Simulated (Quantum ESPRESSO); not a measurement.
# Simulated XPS, UPS and emission spectra of MnO2, part 6 of 28

What would valence photoemission of MnO2 look like, and what sets its shape?

Quantum ESPRESSO 7.5; DFT, PBE, plane waves, ultrasoft GBRV pseudopotentials, scalar-relativistic (the session's first sound run).

So far, absolute magnetization (μB): step 2 (the base run: self-consistent run) 6.19; step 6 (PBE+U ultrasoft GBRV) 6.87.

## 7. With a Hubbard U: levels for the DOS

Level of this step: DFT, PBE+U, plane waves, ultrasoft GBRV pseudopotentials, scalar-relativistic (Quantum ESPRESSO).

The levels for the density of states are solved on the fixed potential, without another SCF cycle.

nscf.in

```
&control
  calculation = 'nscf'
  prefix = 'pes'
  outdir = './tmp'
  pseudo_dir = './pp'
  verbosity = 'high'
/
&system
  ibrav = 0
  nat = 6
  ntyp = 2
  ecutwfc = 40.0
  ecutrho = 200.0
  occupations = 'smearing'
  nbnd = 45
  smearing = 'fd'
  degauss = 0.00147
  nspin = 2
  starting_magnetization(1) = 0.267
/
&electrons
  conv_thr = 3.6e-08
  mixing_beta = 0.3
  electron_maxstep = 120
  diago_full_acc = .true.
/
ATOMIC_SPECIES
Mn 54.9380 mn_pbe_v1.5.uspp.F.UPF
O 15.9990 o_pbe_v1.2.uspp.F.UPF
CELL_PARAMETERS angstrom
 4.398300000 0.000000000 0.000000000
 0.000000000 4.398300000 0.000000000
 0.000000000 0.000000000 2.873000000
ATOMIC_POSITIONS crystal
Mn 0.500000000 0.500000000 0.500000000
Mn 0.000000000 0.000000000 0.000000000
O 0.805150000 0.194850000 0.500000000
O 0.694850000 0.694850000 0.000000000
O 0.194850000 0.805150000 0.500000000
O 0.305150000 0.305150000 0.000000000
K_POINTS automatic
8 8 14 0 0 0
HUBBARD (ortho-atomic)
U Mn-3d 3.9
```

Command:

```sh
$ OMP_NUM_THREADS=1 mpirun -n 4 pw.x -nk 4 -in nscf.in > nscf.out
```

The program printed:

```text
[banner, memory and clock lines left out]
Program PWSCF v.7.5 starts

          URL

     Atomic positions and unit cell read from directory:
     ./tmp/pes.save/

     Message from routine setup:
     using ibrav=0 with symmetry is DISCOURAGED, use correct ibrav instead

     G-vector sticks info

     bravais-lattice index     =            0
     lattice parameter (alat)  =       8.3116  a.u.
     unit-cell volume          =     375.0610 (a.u.)^3
     number of atoms/cell      =            6
     number of atomic types    =            2
     number of electrons       =        54.00
     number of Kohn-Sham states=           45
     kinetic-energy cutoff     =      40.0000  Ry
     charge density cutoff     =     200.0000  Ry
     Exchange-correlation= SLA  PW   PBE  PBE
                           (   1   4   3   4   0   0   0)
     Hubbard projectors: ortho-atomic
     Hubbard parameters of DFT+U (Dudarev formulation) in eV:
     U(Mn-3d) =  3.9000

     Internal variables: lda_plus_u =T, lda_plus_u_kind = 0

     Internal variables: orbital_resolved =F, hub_pot_fix =F, apply_U = F

     celldm(1)=   8.311582  celldm(2)=   0.000000  celldm(3)=   0.000000
     celldm(4)=   0.000000  celldm(5)=   0.000000  celldm(6)=   0.000000

     crystal axes: (cart. coord. in units of alat)
               a(1) = (   1.000000   0.000000   0.000000 )
               a(2) = (   0.000000   1.000000   0.000000 )
               a(3) = (   0.000000   0.000000   0.653207 )

     reciprocal axes: (cart. coord. in units 2 pi/alat)
               b(1) = (  1.000000  0.000000  0.000000 )
               b(2) = (  0.000000  1.000000  0.000000 )
               b(3) = (  0.000000  0.000000  1.530908 )

     PseudoPot. # 1 for Mn read from file:
     ./pp/mn_pbe_v1.5.uspp.F.UPF
     Pseudo is Ultrasoft + core correction, Zval = 15.0
     Generated by new atomic code, or converted to UPF format
     Using radial grid of  859 points,  6 beta functions with:
                l(1) =   0
                l(2) =   0
                l(3) =   1
                l(4) =   1
                l(5) =   2
                l(6) =   2
     Q(r) pseudized with  8 coefficients,  rinner =    0.950   0.950   0.950
                                                       0.950   0.950

     PseudoPot. # 2 for O  read from file:
     ./pp/o_pbe_v1.2.uspp.F.UPF
     Pseudo is Ultrasoft + core correction, Zval =  6.0
     Generated by new atomic code, or converted to UPF format
     Using radial grid of  737 points,  5 beta functions with:
                l(1) =   0
                l(2) =   0
                l(3) =   1
                l(4) =   1
                l(5) =   2
     Q(r) pseudized with  8 coefficients,  rinner =    0.900   0.900   0.900
                                                       0.900   0.900

     atomic species   valence    mass     pseudopotential
     Mn               15.00    54.93800     Mn( 1.00)
     O                 6.00    15.99900     O ( 1.00)

     Starting magnetic structure
     atomic species   magnetization
     Mn              0.267
     O               0.000

     16 Sym. Ops., with inversion, found ( 8 have fractional translation)

                                    s                        frac. trans.

      isym =  1     identity

 cryst.   s( 1) = (     1          0          0      )
                  (     0          1          0      )
                  (     0          0          1      )

 cart.    s( 1) = (  1.0000000  0.0000000  0.0000000 )
                  (  0.0000000  1.0000000  0.0000000 )
                  (  0.0000000  0.0000000  1.0000000 )

      isym =  2     180 deg rotation - cart. axis [0,0,1]

 cryst.   s( 2) = (    -1          0          0      )
                  (     0         -1          0      )
                  (     0          0          1      )

 cart.    s( 2) = ( -1.0000000  0.0000000  0.0000000 )
                  (  0.0000000 -1.0000000  0.0000000 )
                  (  0.0000000  0.0000000  1.0000000 )

      isym =  3     180 deg rotation - cart. axis [0,1,0]

 cryst.   s( 3) = (    -1          0          0      )    f =(  0.5000000 )
                  (     0          1          0      )       (  0.5000000 )
                  (     0          0         -1      )       (  0.5000000 )

 cart.    s( 3) = ( -1.0000000  0.0000000  0.0000000 )    f =(  0.5000000 )
                  (  0.0000000  1.0000000  0.0000000 )       (  0.5000000 )
                  (  0.0000000  0.0000000 -1.0000000 )       (  0.3266035 )

      isym =  4     180 deg rotation - cart. axis [1,0,0]

 cryst.   s( 4) = (     1          0          0      )    f =(  0.5000000 )
                  (     0         -1          0      )       (  0.5000000 )
                  (     0          0         -1      )       (  0.5000000 )

 cart.    s( 4) = (  1.0000000  0.0000000  0.0000000 )    f =(  0.5000000 )
                  (  0.0000000 -1.0000000  0.0000000 )       (  0.5000000 )
                  (  0.0000000  0.0000000 -1.0000000 )       (  0.3266035 )

      isym =  5     180 deg rotation - cart. axis [1,1,0]

 cryst.   s( 5) = (     0          1          0      )
                  (     1          0          0      )
                  (     0          0         -1      )

 cart.    s( 5) = (  0.0000000  1.0000000  0.0000000 )
                  (  1.0000000  0.0000000  0.0000000 )
                  (  0.0000000  0.0000000 -1.0000000 )

      isym =  6     180 deg rotation - cart. axis [1,-1,0]

 cryst.   s( 6) = (     0         -1          0      )
                  (    -1          0          0      )
                  (     0          0         -1      )

 cart.    s( 6) = (  0.0000000 -1.0000000  0.0000000 )
                  ( -1.0000000  0.0000000  0.0000000 )
                  (  0.0000000  0.0000000 -1.0000000 )

      isym =  7      90 deg rotation - cart. axis [0,0,-1]

 cryst.   s( 7) = (     0         -1          0      )    f =(  0.5000000 )
                  (     1          0          0      )       (  0.5000000 )
                  (     0          0          1      )       (  0.5000000 )

 cart.    s( 7) = (  0.0000000  1.0000000  0.0000000 )    f =(  0.5000000 )
                  ( -1.0000000  0.0000000  0.0000000 )       (  0.5000000 )
                  (  0.0000000  0.0000000  1.0000000 )       (  0.3266035 )

      isym =  8      90 deg rotation - cart. axis [0,0,1]

 cryst.   s( 8) = (     0          1          0      )    f =(  0.5000000 )
                  (    -1          0          0      )       (  0.5000000 )
                  (     0          0          1      )       (  0.5000000 )

 cart.    s( 8) = (  0.0000000 -1.0000000  0.0000000 )    f =(  0.5000000 )
[...]
Computing kpt #:    16  of    60 on this pool

[...]
Computing kpt #:    53  of    60 on this pool

     Computing kpt #:    54  of    60 on this pool

     Computing kpt #:    55  of    60 on this pool

     Computing kpt #:    56  of    60 on this pool

     Computing kpt #:    57  of    60 on this pool

     Computing kpt #:    58  of    60 on this pool

     Computing kpt #:    59  of    60 on this pool

     Computing kpt #:    60  of    60 on this pool

     ethr =  6.67E-11,  avg # of iterations = 27.1

     End of band structure calculation

 ------ SPIN UP ------------

          k = 0.0000 0.0000 0.0000 (  1583 PWs)   bands (ev):

   -71.7709 -71.7685 -40.4613 -40.4530 -40.4344 -40.4344 -40.3805 -40.3805
    -8.9944  -7.1479  -6.6640  -6.6640   2.1537   2.7820   3.0597   4.5213
     4.5213   5.7893   6.1507   6.1507   6.2012   6.9127   6.9418   6.9418
     7.4880   9.3777   9.5888   9.8987   9.8987  10.0217  10.4619  13.3636
    13.3636  13.9624  18.5830  21.8336  21.8336  24.2268  25.7441  25.9881
[...]
occupation numbers
     1.0000   1.0000   1.0000   1.0000   1.0000   1.0000   1.0000   1.0000
     1.0000   1.0000   1.0000   1.0000   1.0000   1.0000   1.0000   1.0000
     1.0000   1.0000   1.0000   1.0000   1.0000   1.0000   1.0000   1.0000
     1.0000   1.0000   1.0000   1.0000   1.0000   1.0000   0.8201   0.0000
     0.0000   0.0000   0.0000   0.0000   0.0000   0.0000   0.0000   0.0000
[...]
k = 0.0000 0.0000 0.1094 (  1591 PWs)   bands (ev):

   -71.7704 -71.7680 -40.4666 -40.4584 -40.4335 -40.4335 -40.3802 -40.3802
    -8.9419  -7.1289  -6.6751  -6.6751   2.2339   2.8456   3.1114   4.4627
     4.4627   5.7917   6.1056   6.1056   6.1402   6.7355   7.0704   7.0704
     7.4272   9.2632   9.5719   9.9124   9.9124  10.1608  10.4010  13.2402
    13.2402  13.8878  18.7638  22.0545  22.0545  24.3291  25.7402  26.0349
[...]
occupation numbers
     1.0000   1.0000   1.0000   1.0000   1.0000   1.0000   1.0000   1.0000
[...]
k = 0.0000 0.0000 0.2187 (  1615 PWs)   bands (ev):

[...]
occupation numbers
[...]
k = 0.0000 0.0000 0.3281 (  1611 PWs)   bands (ev):

[...]
occupation numbers
[...]
k = 0.0000 0.0000 0.4374 (  1611 PWs)   bands (ev):

[...]
occupation numbers
[...]
k = 0.0000 0.0000 0.5468 (  1611 PWs)   bands (ev):

[...]
occupation numbers
[...]
k = 0.0000 0.0000 0.6561 (  1611 PWs)   bands (ev):

[...]
occupation numbers
[...]
k = 0.0000 0.0000-0.7655 (  1602 PWs)   bands (ev):

[...]
occupation numbers
[...]
k = 0.0000 0.1250 0.0000 (  1603 PWs)   bands (ev):

[...]
occupation numbers
[...]
k = 0.0000 0.1250 0.1094 (  1604 PWs)   bands (ev):

[...]
occupation numbers
[...]
k = 0.0000 0.1250 0.2187 (  1596 PWs)   bands (ev):

[...]
occupation numbers
[...]
k = 0.0000 0.1250 0.3281 (  1610 PWs)   bands (ev):

[...]
occupation numbers
[...]
k = 0.0000 0.1250 0.4374 (  1611 PWs)   bands (ev):

[...]
occupation numbers
[...]
k = 0.0000 0.1250 0.5468 (  1608 PWs)   bands (ev):

[...]
occupation numbers
[...]
k = 0.0000 0.1250 0.6561 (  1605 PWs)   bands (ev):

[...]
occupation numbers
[...]
k = 0.0000 0.1250-0.7655 (  1596 PWs)   bands (ev):

[...]
occupation numbers
[...]
k = 0.0000 0.2500 0.0000 (  1595 PWs)   bands (ev):

[...]
k = 0.0000 0.2500 0.1094 (  1604 PWs)   bands (ev):

[...]
k = 0.0000 0.2500-0.7655 (  1612 PWs)   bands (ev):

[...]
k = 0.0000 0.3750-0.7655 (  1588 PWs)   bands (ev):

[...]
k = 0.0000-0.5000 0.0000 (  1628 PWs)   bands (ev):

[...]
k = 0.0000-0.5000 0.1094 (  1614 PWs)   bands (ev):

[...]
k = 0.0000-0.5000 0.2187 (  1612 PWs)   bands (ev):

[...]
k = 0.0000-0.5000 0.3281 (  1624 PWs)   bands (ev):

[...]
k = 0.0000-0.5000 0.4374 (  1598 PWs)   bands (ev):

[...]
k = 0.0000-0.5000 0.5468 (  1594 PWs)   bands (ev):

[...]
k = 0.0000-0.5000 0.6561 (  1572 PWs)   bands (ev):

[...]
k = 0.0000-0.5000-0.7655 (  1592 PWs)   bands (ev):

[...]
k = 0.1250 0.1250-0.7655 (  1600 PWs)   bands (ev):

[...]
k = 0.1250 0.2500-0.7655 (  1592 PWs)   bands (ev):

[...]
26.8406  27.0839  2
[... cut ...]
.0000   1.0000   1.0000   1.0000   1.0000   1.0000   1.0000   1.0000
[...]
k = 0.0000 0.1250-0.7655 (  1596 PWs)   bands (ev):

[...]
k = 0.0000 0.2500 0.6561 (  1611 PWs)   bands (ev):

[...]
k = 0.0000 0.2500-0.7655 (  1612 PWs)   bands (ev):

[...]
k = 0.0000 0.3750 0.0000 (  1614 PWs)   bands (ev):

[...]
k = 0.0000 0.3750 0.1094 (  1616 PWs)   bands (ev):

[...]
k = 0.0000 0.3750 0.2187 (  1603 PWs)   bands (ev):

[...]
k = 0.0000 0.3750 0.3281 (  1611 PWs)   bands (ev):

[...]
occupation numbers
[...]
k = 0.0000 0.3750 0.4374 (  1603 PWs)   bands (ev):

[...]
occupation numbers
[...]
k = 0.0000 0.3750 0.5468 (  1601 PWs)   bands (ev):

[...]
occupation numbers
[...]
k = 0.0000 0.3750 0.6561 (  1588 PWs)   bands (ev):

[...]
occupation numbers
[...]
k = 0.0000 0.3750-0.7655 (  1588 PWs)   bands (ev):

[...]
27.8491  27.8491  27.9455  27.9455  29.0097

     occupation numbers
[...]
0.0000   0.0000   0.0000   0.0000   0.0000

          k = 0.0000-0.5000 0.0000 (  1628 PWs)   bands (ev):

[...]
28.8214  28.8214  30.7595  30.7595  32.8213

     occupation numbers
[...]
0.0000   0.0000   0.0000   0.0000   0.0000

          k = 0.0000-0.5000 0.1094 (  1614 PWs)   bands (ev):

[...]
28.7515  28.7515  30.2669  30.2669  32.4141

     occupation numbers
[...]
0.0000   0.0000   0.0000   0.0000   0.0000

          k = 0.0000-0.5000 0.2187 (  1612 PWs)   bands (ev):

[...]
6.7412   6.7412   6.8942   6.8942   7.8681   7.8681   9.7072   9.7072
    13.0714  13.0714  13.4219  13.4219  13.7789  13.7789  14.4018  14.4018
    15.2707  15.2707  21.8336  21.8336  24.5540  24.5540  26.9649  26.9649
    28.4470  28.4470  29.5328  29.5328  31.5608

     occupation numbers
     1.0000   1.0000   1.0000   1.0000   1.0000   1.0000   1.0000   1.0000
     1.0000   1.0000   1.0000   1.0000   1.0000   1.0000   1.0000   1.0000
     1.0000   1.0000   1.0000   1.0000   1.0000   1.0000   1.0000   1.0000
     0.0000   0.0000   0.0000   0.0000   0.0000   0.0000   0.0000   0.0000
     0.0000   0.0000   0.0000   0.0000   0.0000   0.0000   0.0000   0.0000
     0.0000   0.0000   0.0000   0.0000   0.0000

          k = 0.0000-0.5000 0.3281 (  1624 PWs)   bands (ev):

   -68.1259 -68.125
```

Elapsed: 41 s, on 4 MPI ranks of Arm Neoverse V2, shared host.

This step gave:

| Item | Value |
| --- | --- |
| Fermi energy | 10.49 eV |

(Part 6 of 28 ends here.)

[Logs are printed without paths, hosts, clocks, repeated set-up lines and the standing remarks that a program may print on its own settings, such as how far it seeks lower states.]

[Hosts, paths, dates, database ids (printed as entryN), source tags and the programs' standing remarks are cut or masked in the printed files.]

[Maps of the electrostatic potential energy from the unnamed code leave out the sawtooth potential of an applied field or a dipole correction, so their vacuum need not be flat; work functions include it.]

[Peak lists hold at most the 14 tallest peaks of each spectrum; further lines can be left out.]
